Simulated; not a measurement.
# Vibrations of species on W(110)

Aim: bond lengths and vibrational modes of species bound on W(110).

Method: DFT PBE, scalar-relativistic, plane waves, PAW; PAW set soft_1.

### 1. The bulk crystal behind the slab

Symmetry: Im-3m, No. 229, cubic system. Conventional cell: a = 3.170 Å, b = 3.170 Å, c = 3.170 Å, α = 90.00°, β = 90.00°, γ = 90.00°. W has 8 W at 2.75 Å nearest.

### 2. Relaxation of the host

The host crystal is relaxed at the same level, and its volume sets the scale of the cells that follow.

input.yaml

```yaml
crystal:
  lattice:
    - [-1.585, 1.585, 1.585]
    - [1.585, -1.585, 1.585]
    - [1.585, 1.585, -1.585]
  atoms:
    - { symbol: W, position: [0.0, 0.0, 0.0] }
kpoints:
  mp_grid: { grid: [22, 22, 22] }
hamiltonian:
  xc: pbe
  pseudopotentials: { kind: paw, paw: { folder: soft_1 } }
scf:
  occupations: { method: methfessel_paxton, width: 0.15 }
output:
  forces: true
  stress: true
  eigenvalues: true
relax:
  adjacent_minimum: "off"
  f_tol: 0.002
  max_steps: 60
  cell: { stress_tol: 0.02 }
```

Started as:

```console
$ dft run input.yaml --threads 8 --pin off --max-ram 20480MiB --backend cpu --events-out ev --progress --plain --runs-dir out
```

Numbers of over 12 decimals in the logs are rounded to 6 here.

The program printed:

```text
The last accepted step is kept in <dir> (removed where the run ends without a failure and the disk answers)
Engine: dft, aarch64-unknown-linux-gnu
Pseudopotentials: kind: paw
Pseudopotential: W, paw, valence charge 14, recommended cutoff 420 eV (normal), soft_1/W.paw
Functional definition: PBE
  parameter kappa = 0.804
  parameter beta = 0.066725
  exchange = pbe_x(kappa = kappa, mu = beta*pi^2/3)
[...]
--- Relaxed structure (4 steps of the walk, 3 accepted, 1 SCFs on fresh bases) ---
  F+E_penalty+E_count = -10385.91896794 eV   max|allowed force component| = 0.000e0 eV/Å   (the final SCF, on the basis selected at the relaxed cell)
  cell:  # Å, volume = 16.1449 Å³
    - [-1.592179, 1.592179, 1.592179]
    - [1.592179, -1.592179, 1.592179]
    - [1.592179, 1.592179, -1.592179]
  atoms:
    - { symbol: W, position: [0.0, 0.0, 0.0] }
[key lines of the parts left out:]
SCF converged after 5 iterations
Free energy (F): -10385.918968 eV
Fermi energy:    21.956328 eV
P = ⅓ Tr σ = 0.0050 GPa (0.050 kbar)
```

Elapsed: 4.4 s, on 8 threads of Arm Neoverse N1, shared host; peak memory 0.36 GiB.

The steps of the relaxation:

```csv
step,energy less that of the first step (eV),largest force component (eV/Å),pressure (GPa),volume (Å³)
1,0.0000,0.0000,4.24,15.93
2,0.0181,0.0000,-10.45,16.75
3,-0.0027,0.0000,-0.24,16.16
4,-0.0027,0.0000,0.00,16.14
5*,-0.0028,0.0000,0.01,16.14
```

Relaxation steps marked * repeat the geometry before them on a plane-wave basis chosen anew for their cell, so energy and pressure can jump there. Relaxation step 2 was tried and not accepted.

```csv
"conventional cell, symmetrised",before,after,change
a (Å),3.170,3.184,+0.5 %
b (Å),3.170,3.184,+0.5 %
c (Å),3.170,3.184,+0.5 %
volume (Å³/atom),15.93,16.14,+1.4 %
```

The relaxed structure:

```xyz
1
Lattice="-1.5922 1.5922 1.5922 1.5922 -1.5922 1.5922 1.5922 1.5922 -1.5922" Properties=species:S:1:pos:R:3 pbc="T T T"
W     0.0000    0.0000    0.0000
```

This step gave:

```yaml
pressure: 0.005022 GPa
volume_per_atom: 16.14 Å³
gap_on_the_k_mesh: 0 eV
```

The forces vanish by symmetry.

The cell grew by 1.4 % in volume.

### 3. Letting the atoms settle: O at the threefold hollow site, 1 monolayer

The slab carries O at the threefold hollow site, 1 monolayer. Its plane takes the lattice constant of the bulk relaxed at this level. The lowest layers are held, and the other atoms relax. The program lengthens the typed cell of 23.1 Å along the normal to 39.8 Å, as its cut-off of the electrostatics needs, and moves no atom.

System of this step: O at the threefold hollow site, 1 monolayer on W(110). The cell holds 5 atoms: 4 W and 1 O. Its edges and angles: a = 3.184 Å, b = 2.758 Å, c = 39.800 Å, α = 90.0°, β = 90.0°, γ = 54.7°. It derives from W. Vacuum lies along c.

input.yaml

```yaml
crystal:
  lattice:
    - [3.1843584701, 0.0, 0.0]
    - [1.5921792351, 2.2516829784, 0.0]
    - [0.0, 0.0, 23.0680653393]
  atoms:
    - { symbol: W, position: [0.5, 0.0, 0.326597] }
    - { symbol: W, position: [0.0, 0.0, 0.424208] }
    - { symbol: W, position: [0.5, 0.0, 0.521818] }
    - { symbol: W, position: [0.0, 0.0, 0.619428] }
    - { symbol: O, position: [0.375, 0.25, 0.673403] }
  periodic: [true, true, false]
kpoints:
  mp_grid: { grid: [12, 12, 1] }
hamiltonian:
  xc: pbe
  pseudopotentials: { kind: paw, paw: { folder: soft_1 } }
scf:
  occupations: { method: methfessel_paxton, width: 0.15 }
output:
  forces: true
  eigenvalues: true
relax:
  adjacent_minimum: "off"
  f_tol: 0.003
  max_steps: 120
  constraints: [{ sites: [0, 1] }]
```

The program printed:

```text
Warning: crystal.periodic: the lattice vector that does not repeat stood 0.000° off the slab's normal, 23.068 Å along it as the deck builds it. The run solves the slab on a vector along the normal, 39.800 Å long, with every atom where it was (on the deck's vector they left 15.07 Å outside them, and the widest stretch free of ions among them is 2.25 Å). A fractional position that the run reports is one of the run's ce [...]
[...]
crystal.periodic: the lattice vector that does not repeat stood 0.000° off the slab's normal, 23.068 Å along it as the deck builds it. The run solves the slab on a vector along the normal, 39.800 Å long, with every atom where it was (on the deck's vector they left 15.07 Å outside them, and the widest stretch free of ions among them is 2.25 Å). A fractional position that the run reports is one of the run's cell, which [...]
[...]
Crystal: 5 atoms, lattice volume = 285.375 Å³
Basis set: ecut = 420 eV, 5651 PW (Γ), exchange–correlation on 48×40×540 points (8 copies of the dense FFT grid, shifted against one another)
Bands: 38, of which v1, the nominal top of the filled ones, is band 31 counted from 1 (30 counted from 0)
Symmetry: 2 space group operations
[...]
k-points: 43 of 144 (time reversal used)
[...]
SCF iter   1: F=—  HF=-42111.915219 eV  |F-HF|=—  |Δ(HF+E_count)|=         —  Δρ=5.13e-2  dr2=1.69e1  ethr=3.10e-3  ⟨swp⟩=12.7  Hψ=11890  notcnv=0
[...]
SCF iter  11: F=-42109.521976 eV  HF=-42109.521976 eV  |F-HF|=4.58e-8  |Δ(HF+E_count)|=   1.83e-8  S|Δr|=    0.00e0  Δρ=2.50e-6  dr2=2.37e-8  ethr=3.63e-10  ⟨swp⟩=21.5  Hψ=12199  notcnv=0
SCF 1 converged in 11 iterations: F = -42109.521976 eV  dr2 = 2.37e-8
[...]
relax step   1: F+E_penalty+E_count = -42109.52197616 eV  Δ(F+E_penalty+E_count) = +0.000e0 eV  max|allowed force component| = 1.100e0 eV/Å  Δτ_max = 0.0000 Å  (11 SCF iters, dr2 threshold 2.25e-7 eV, accepted)
[...]
SCF iter   5: F=-42109.537649 eV  HF=-42109.537673 eV  |F-HF|=2.41e-5  |Δ(HF+E_count)|=   9.29e-5  S|Δr|=    0.00e0  Δρ=6.51e-5  dr2=3.15e-5  ethr=1.22e-7  ⟨swp⟩=18.0  Hψ=12865  notcnv=0
SCF 2 converged in 5 iterations: F = -42109.537649 eV  dr2 = 3.15e-5
[...]
relax step   2: F+E_penalty+E_count = -42109.53764867 eV  Δ(F+E_penalty+E_count) = -1.567e-2 eV  max|allowed force component| = 7.253e-1 eV/Å  Δτ_max = 0.1937 Å  (5 SCF iters, dr2 threshold 7.57e-5 eV, accepted)
SCF iter   1: F=—  HF=-42109.594411 eV  |F-HF|=—  |Δ(HF+E_count)|=         —  Δρ=4.57e-3  dr2=6.91e-2  ethr=7.52e-4  ⟨swp⟩=5.6  Hψ=4503  notcnv=0  defer=57
[...]
SCF iter   5: F=-42109.585343 eV  HF=-42109.585342 eV  |F-HF|=3.58e-7  |Δ(HF+E_count)|=   9.91e-6  S|Δr|=    0.00e0  Δρ=2.70e-5  dr2=1.56e-6  ethr=5.30e-8  ⟨swp⟩=20.0  Hψ=11461  notcnv=0
SCF 3 converged in 5 iterations: F = -42109.585343 eV  dr2 = 1.56e-6
relax step   3: F+E_penalty+E_count = -42109.58534252 eV  Δ(F+E_penalty+E_count) = -4.769e-2 eV  max|allowed force component| = 2.342e-1 eV/Å  Δτ_max = 0.1010 Å  (5 SCF iters, dr2 threshold 3.29e-5 eV, accepted)
[...]
relax step   4: F+E_penalty+E_count = -42109.58837140 eV  Δ(F+E_penalty+E_count) = -3.029e-3 eV  max|allowed force component| = 1.114e-1 eV/Å  Δτ_max = 0.0506 Å  (5 SCF iters, dr2 threshold 5.72e-6 eV, accepted)
[...]
relax step   5: F+E_penalty+E_count = -42109.58927017 eV  Δ(F+E_penalty+E_count) = -8.988e-4 eV  max|allowed force component| = 2.456e-2 eV/Å  Δτ_max = 0.0147 Å  (5 SCF iters, dr2 threshold 1.29e-6 eV, accepted)
[...]
relax step   6: F+E_penalty+E_count = -42109.58928695 eV  Δ(F+E_penalty+E_count) = -1.678e-5 eV  max|allowed force component| = 1.283e-3 eV/Å  Δτ_max = 0.0016 Å  (4 SCF iters, dr2 threshold 3.77e-8 eV, accepted)
[...]
SCF iter   3: F=-42109.589287 eV  HF=-42109.589287 eV  |F-HF|=1.22e-9  |Δ(HF+E_count)|=   3.21e-9  S|Δr|=    0.00e0  Δρ=3.36e-7  dr2=3.46e-10  ethr=1.45e-11  ⟨swp⟩=9.3  Hψ=8917  notcnv=0
SCF 7 converged in 3 iterations: F = -42109.589287 eV  dr2 = 3.46e-10
relax step   7: F+E_penalty+E_count = -42109.58928696 eV  Δ(F+E_penalty+E_count) = -9.917e-9 eV  max|allowed force component| = 1.201e-3 eV/Å  Δτ_max = 0.0000 Å  (3 SCF iters, accepted)
SCF converged after 3 iterations
[...]
Free energy (F): -42109.589287 eV
[...]
Internal energy: -42109.589882 eV  (E = F + TS)
E sigma→0 (E₀):  -42109.589436 eV
Entropy (-TS):   0.000595 eV (0.119 meV/atom)
Fermi energy:    -5.597286 eV
[...]
--- Forces (eV/Å), atoms counted from 1 ---
  atom   1  W      0.00000000     0.00915525     0.73217046
  atom   2  W     -0.00000000    -0.00918436    -0.73206507
  atom   3  W      0.00000000     0.00001379    -0.00030136
  atom   4  W     -0.00000000    -0.00043544     0.00120118
  atom   5  O      0.00000000     0.00044519    -0.00100743
  max |Σ_I F_I| component: 5.58e-6 eV/Å
--- Band table (eV; the first three rows and the last of 43) ---
  k-point 0: bands = [... 27 lower, -7.0363, -6.9726, -6.9058, -6.0988, -5.9193, -5.4971, -4.3127, -3.9941, ... 3 higher]
  k-point 1: bands = [... 27 lower, -7.1756, -6.8502, -6.7249, -6.2061, -6.0370, -5.9864, -4.7504, -4.4700, ... 3 higher]
  k-point 2: bands = [... 27 lower, -6.9685, -6.9534, -6.8157, -6.4375, -5.9725, -5.7249, -5.6949, -5.2732, ... 3 higher]
  k-point 42: bands = [... 27 lower, -7.7702, -7.3150, -6.9833, -6.5085, -5.7942, -4.6649, -4.1569, -3.6032, ... 3 higher]
--- Relaxed structure (7 steps of the walk, 7 accepted, 0 SCFs on fresh bases) ---
  F+E_penalty+E_count = -42109.58928696 eV   max|allowed force component| = 1.201e-3 eV/Å
  cell:  # Å, volume = 285.3747 Å³
    - [3.1843584701, -3.535522752937457e-11, 0.0]
    - [1.592179235075, 2.251683, 0.0]
    - [0.0, 0.0, 39.800287]
  atoms:
    - { symbol: W, position: [0.500000, 0, 0.189294] }
    - { symbol: W, position: [0.0, 0.0, 0.245869] }
    - { symbol: W, position: [0.506529, -0.013058, 0.302817] }
    - { symbol: W, position: [0.025044, -0.050089, 0.359198] }
    - { symbol: O, position: [0.383585, 0.232830, 0.389319] }
```

Wall time 74 s (8 threads); peak memory 0.98 GiB; 9.6 min of CPU time.

Step by step:

```csv
step,energy less that of the first step (eV),largest force component (eV/Å)
1,0.0000,1.1003
2,-0.0157,0.7253
3,-0.0634,0.2342
4,-0.0664,0.1114
5,-0.0673,0.0246
6,-0.0673,0.0013
7,-0.0673,0.0012
```

Forces are held to the 2 operations that the run works with; a distortion that breaks them can't arise in this run.

The atoms that moved most (Å):

```csv
atom,dx,dy,dz,length
W4,0.000,-0.113,0.007,0.113
O5,0.000,-0.039,-0.039,0.055
W3,0.000,-0.029,0.015,0.033
```

The relaxed structure:

```cif
data_structure
_symmetry_space_group_name_H-M 'P 1'
_symmetry_Int_Tables_number 1
_cell_length_a 3.1844
_cell_length_b 2.7577
_cell_length_c 39.8003
_cell_angle_alpha 90.000
_cell_angle_beta 90.000
_cell_angle_gamma 54.736
_cell_volume 285.37
loop_
_atom_site_label
_atom_site_type_symbol
_atom_site_fract_x
_atom_site_fract_y
_atom_site_fract_z
_atom_site_occupancy
W1 W 0.50000 0.00000 0.18929 1
W2 W 0.00000 0.00000 0.24587 1
W3 W 0.50653 0.98694 0.30282 1
W4 W 0.02504 0.94991 0.35920 1
O5 O 0.38359 0.23283 0.38932 1
```

The largest force component left on a free atom is 1.2 meV/Å.

### 4. Modes of the chosen sites: O at the threefold hollow site, 1 monolayer

Only 2 sites are displaced (1 W and 1 O), with their periodic images, and all others stay at rest. This gives the modes that are localised on these sites for less work than the whole matrix.

input.yaml, the sections that differ from step 3:

```yaml
crystal:
  lattice:
    - [3.1843584701, 0.0, 0.0]
    - [1.5921792351, 2.2516829784, 0.0]
    - [0.0, 0.0, 39.8002869361]
  atoms:
    - { symbol: W, position: [0.5, 0.0, 0.1892941362] }
    - { symbol: W, position: [0.0, 0.0, 0.245869028] }
    - { symbol: W, position: [0.5065289428, -0.0130578855, 0.3028170254] }
    - { symbol: W, position: [0.0250444078, -0.0500888157, 0.359197805] }
    - { symbol: O, position: [0.3835851434, 0.2328297131, 0.3893185748] }
  periodic: [true, true, false]
output:
  eigenvalues: true
phonons:
  method: fd
  supercell: [1, 1, 1]
  displaced_sites: [3, 4]
  rigid_motions: translations
# kpoints, hamiltonian, scf: as in step 3
# relax: removed
```

The program printed:

```text
[...]
Crystal: 5 atoms, lattice volume = 285.375 Å³
Basis set: ecut = 420 eV, 5651 PW (Γ), exchange–correlation on 48×40×540 points (8 copies of the dense FFT grid, shifted against one another)
Bands: 38, of which v1, the nominal top of the filled ones, is band 31 counted from 1 (30 counted from 0)
Symmetry: 2 space group operations
k-points: 43 of 144 (time reversal used)
[...]
SCF iter   1: F=—  HF=-42111.990920 eV  |F-HF|=—  |Δ(HF+E_count)|=         —  Δρ=5.14e-2  dr2=1.68e1  ethr=3.10e-3  ⟨swp⟩=12.7  Hψ=11880  notcnv=0
[...]
SCF iter  13: F=-42109.589287 eV  HF=-42109.589287 eV  |F-HF|=3.35e-10  |Δ(HF+E_count)|=   5.17e-9  S|Δr|=    0.00e0  Δρ=9.15e-8  dr2=4.18e-11  ethr=1.00e-12  ⟨swp⟩=19.5  Hψ=13418  notcnv=0
SCF 1 converged in 13 iterations: F = -42109.589287 eV  dr2 = 4.18e-11
[...]
SCF iter   7: F=-42109.589246 eV  HF=-42109.589246 eV  |F-HF|=3.13e-10  |Δ(HF+E_count)|=   2.46e-9  S|Δr|=    0.00e0  Δρ=4.25e-8  dr2=5.92e-12  ethr=1.00e-12  ⟨swp⟩=10.7  Hψ=13265  notcnv=0
SCF 2 converged in 7 iterations: F = -42109.589246 eV  dr2 = 5.92e-12
[...]
SCF iter   5: F=-42109.589248 eV  HF=-42109.589248 eV  |F-HF|=2.76e-10  |Δ(HF+E_count)|=  2.91e-11  S|Δr|=    0.00e0  Δρ=9.94e-9  dr2=4.94e-13  ethr=1.00e-12  ⟨swp⟩=9.1  Hψ=9385  notcnv=0
SCF 3 converged in 5 iterations: F = -42109.589248 eV  dr2 = 4.94e-13
Symmetry: 1 space group operations
k-points: 74 of 144 (time reversal used)
[...]
SCF iter   8: F=-42109.589227 eV  HF=-42109.589227 eV  |F-HF|=3.64e-11  |Δ(HF+E_count)|=  2.76e-10  S|Δr|=    0.00e0  Δρ=1.60e-8  dr2=1.00e-12  ethr=1.00e-12  ⟨swp⟩=11.4  Hψ=19719  notcnv=0
SCF 4 converged in 8 iterations: F = -42109.589227 eV  dr2 = 1.00e-12
[...]
SCF iter   5: F=-42109.589223 eV  HF=-42109.589223 eV  |F-HF|=1.96e-10  |Δ(HF+E_count)|=  4.37e-11  S|Δr|=    0.00e0  Δρ=1.32e-8  dr2=6.61e-13  ethr=1.00e-12  ⟨swp⟩=8.1  Hψ=17035  notcnv=0
SCF 5 converged in 5 iterations: F = -42109.589223 eV  dr2 = 6.61e-13
[...]
SCF iter   7: F=-42109.589256 eV  HF=-42109.589256 eV  |F-HF|=2.76e-10  |Δ(HF+E_count)|=  2.33e-10  S|Δr|=    0.00e0  Δρ=3.05e-8  dr2=5.47e-12  ethr=1.00e-12  ⟨swp⟩=11.2  Hψ=13206  notcnv=0
SCF 6 converged in 7 iterations: F = -42109.589256 eV  dr2 = 5.47e-12
[...]
SCF iter   4: F=-42109.589254 eV  HF=-42109.589254 eV  |F-HF|=5.82e-11  |Δ(HF+E_count)|=  3.57e-10  S|Δr|=    0.00e0  Δρ=3.95e-8  dr2=3.87e-12  ethr=1.00e-12  ⟨swp⟩=10.6  Hψ=13579  notcnv=0
SCF 7 converged in 4 iterations: F = -42109.589254 eV  dr2 = 3.87e-12
[...]
SCF iter   8: F=-42109.589240 eV  HF=-42109.589240 eV  |F-HF|=3.27e-10  |Δ(HF+E_count)|=  6.55e-11  S|Δr|=    0.00e0  Δρ=1.71e-8  dr2=5.31e-13  ethr=1.00e-12  ⟨swp⟩=11.0  Hψ=19667  notcnv=0
SCF 8 converged in 8 iterations: F = -42109.589240 eV  dr2 = 5.31e-13
[...]
SCF iter   4: F=-42109.589244 eV  HF=-42109.589244 eV  |F-HF|=0.00e0  |Δ(HF+E_count)|=  8.00e-11  S|Δr|=    0.00e0  Δρ=4.46e-8  dr2=4.36e-12  ethr=1.00e-12  ⟨swp⟩=10.5  Hψ=22637  notcnv=0
SCF 9 converged in 4 iterations: F = -42109.589244 eV  dr2 = 4.36e-12
SCF converged after 13 iterations
[...]
Free energy (F): -42109.589287 eV
[...]
Internal energy: -42109.589882 eV  (E = F + TS)
E sigma→0 (E₀):  -42109.589436 eV
Entropy (-TS):   0.000595 eV (0.119 meV/atom)
Fermi energy:    -5.597291 eV
[...]
--- Forces (eV/Å), atoms counted from 1 ---
  atom   1  W      0.00000000     0.00915534     0.73216936
  atom   2  W     -0.00000000    -0.00918428    -0.73206083
  atom   3  W      0.00000000     0.00001410    -0.00030715
  atom   4  W     -0.00000000    -0.00043357     0.00119638
  atom   5  O      0.00000000     0.00044863    -0.00099877
  max |Σ_I F_I| component: 1.00e-6 eV/Å
--- Band table (eV; the first three rows and the last of 43) ---
  k-point 0: bands = [... 27 lower, -7.0363, -6.9726, -6.9058, -6.0988, -5.9193, -5.4971, -4.3127, -3.9941, ... 3 higher]
  k-point 1: bands = [... 27 lower, -7.1756, -6.8502, -6.7249, -6.2061, -6.0370, -5.9864, -4.7504, -4.4700, ... 3 higher]
  k-point 2: bands = [... 27 lower, -6.9685, -6.9534, -6.8157, -6.4375, -5.9725, -5.7250, -5.6949, -5.2732, ... 3 higher]
  k-point 42: bands = [... 27 lower, -7.7702, -7.3150, -6.9833, -6.5085, -5.7942, -4.6649, -4.1569, -3.6032, ... 3 higher]
--- Phonons: 8 displaced members + reference (amplitude 0.0025 Å, Σ member SCF iterations 48) ---
  symmetry images taken by strict's conditions (phonons.symmetry_images: auto; settled by no image being taken that strict refuses)
  force constants formed among 2 of 5 sites (W 3, O 4); the other 3 at rest. The modes move the named sites alone.
  the frequencies, the zero-point energy and the sums are of the block with the acoustic sum rule laid on its rows. Row sums over every site: 1.7e-4 eV/Å² at the most
  transpose residual: 2.7e-4 eV/Å²
  largest component of a force at the reference: 1.2e-3 eV/Å on a named site, 7.3e-1 eV/Å on a site at rest
  frequencies among the named sites at Γ of the cell (cm⁻¹): 64.51 65.75 116.42 383.05 402.77 638.84
  unstable modes among the named sites: 0
  frequencies as built, with no sum rule (cm⁻¹): 64.51 65.75 116.42 383.05 402.77 638.84
  zero-point energy: 0.103610 eV/cell   skipped modes (ω ≤ 0): 0
  not written: the harmonic force-constant file, the file of eigenvectors (these modes' are written with the force constants), the density of states and the dispersion, which are of every site
```

The job ended after 2.1 min (8 threads; peak memory 1.2 GiB; 16 min of CPU time).

Reading the cycles: dr2 is the Hartree energy of the density residual (eV), the measure of convergence; HF is the Harris–Foulkes estimate of the energy, which meets the free energy F at convergence.

The other atoms of the cell are at rest; shares are of the kinetic energy, a minus sign marks an imaginary mode, and where like sites share a mode the one named is one choice of several. Modes of the displaced sites:

```csv
mode,frequency (cm⁻¹),share of W (%),share of O (%),site with the largest share,its share (%)
1,64.5,93,7,W4,93
2,65.8,92,8,W4,92
3,116.4,92,8,W4,92
4,383.1,7,93,O5,93
5,402.8,8,92,O5,92
6,638.8,9,91,O5,91
```

The same force constants with another mass on the added atoms, against the natural mean mass; listed are the real modes with at least half of their motion on these atoms, followed through small steps of mass, less those that pass through avoided crossings, where the squared overlap of new and old mass-weighted patterns is under 0.8. Modes after a change of mass:

```csv
substitution,mode,frequency (cm⁻¹),after (cm⁻¹),ratio
18O,4,383.1,362.6,1.056
18O,5,402.8,381.6,1.056
18O,6,638.8,605.6,1.055
```

The highest mode of the block lies at 638.8 cm⁻¹; the acoustic sum rule moved it by 0.0 cm⁻¹.

[end of part 1 of 2]

[Logs are printed without paths, hosts, clocks, repeated set-up lines and the standing remarks that a program may print on its own settings, such as how far it seeks lower states.]

[Hosts, paths, dates, database ids (printed as entryN), source tags and the programs' standing remarks are cut or masked in the printed files.]
